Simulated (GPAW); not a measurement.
Records of electronic-structure calculations.

An Al chain with a Na atom on top of one atom: transmission at several levels. The cell holds 14 atoms: 13 Al and 1 Na. Its edges and angles: a = 9.000 Å, b = 9.000 Å, c = 31.200 Å, α = 90.0°, β = 90.0°, γ = 90.0°. Regions: left lead, 6 atoms (6 Al); channel, 2 atoms (1 Al and 1 Na); right lead, 6 atoms (6 Al). Vacuum lies along a and b. The structure is stacked along c, and the current runs across the ab planes. The calculation used GPAW LCAO, PAW setups; Landauer transmission from Green's functions with principal layers (ASE), zero bias (and 1 further level or step) in GPAW 26.7.0, with DZP basis, PBE, grid spacing 0.2 Å, smearing width 0.1 eV, energies (-3, 3, 0.075) eV, broadening 0.0001 eV, 1×1×3 SCF mesh, 12 k-points along the leads, period 9.6 Å, temperature 300 K, bias (0.1, 0.2, 0.5, 1, 1.5, 2) V in one of its runs. The conductance is 1.92 G₀, the transmission at the Fermi level, mean of the spins is 1.92 and the thermopower is about 0 (under 1.5 μV/K). It took 6 runs, 11 min in all on 1 thread of Intel Xeon Platinum 8259CL at 2.50GHz (Skylake/Cascade Lake), shared host (the runs of this entry). In the dzp basis the junction conducts 1.92 G₀ at 300 K, with T = 1.92 a spin at the Fermi level; the sz basis reaches that conductance within 10 %. At the Fermi level two eigenchannels carry the current (0.99 and 0.93). The geometry was built from estimated bond lengths and not relaxed, so the numbers describe this model structure. The currents use the zero-bias T(E) throughout, which holds only while the bias is small against the distance to the nearest feature.

[Hosts, paths, dates, database ids (printed as entryN), source tags and the programs' standing remarks are cut or masked in the printed files.]
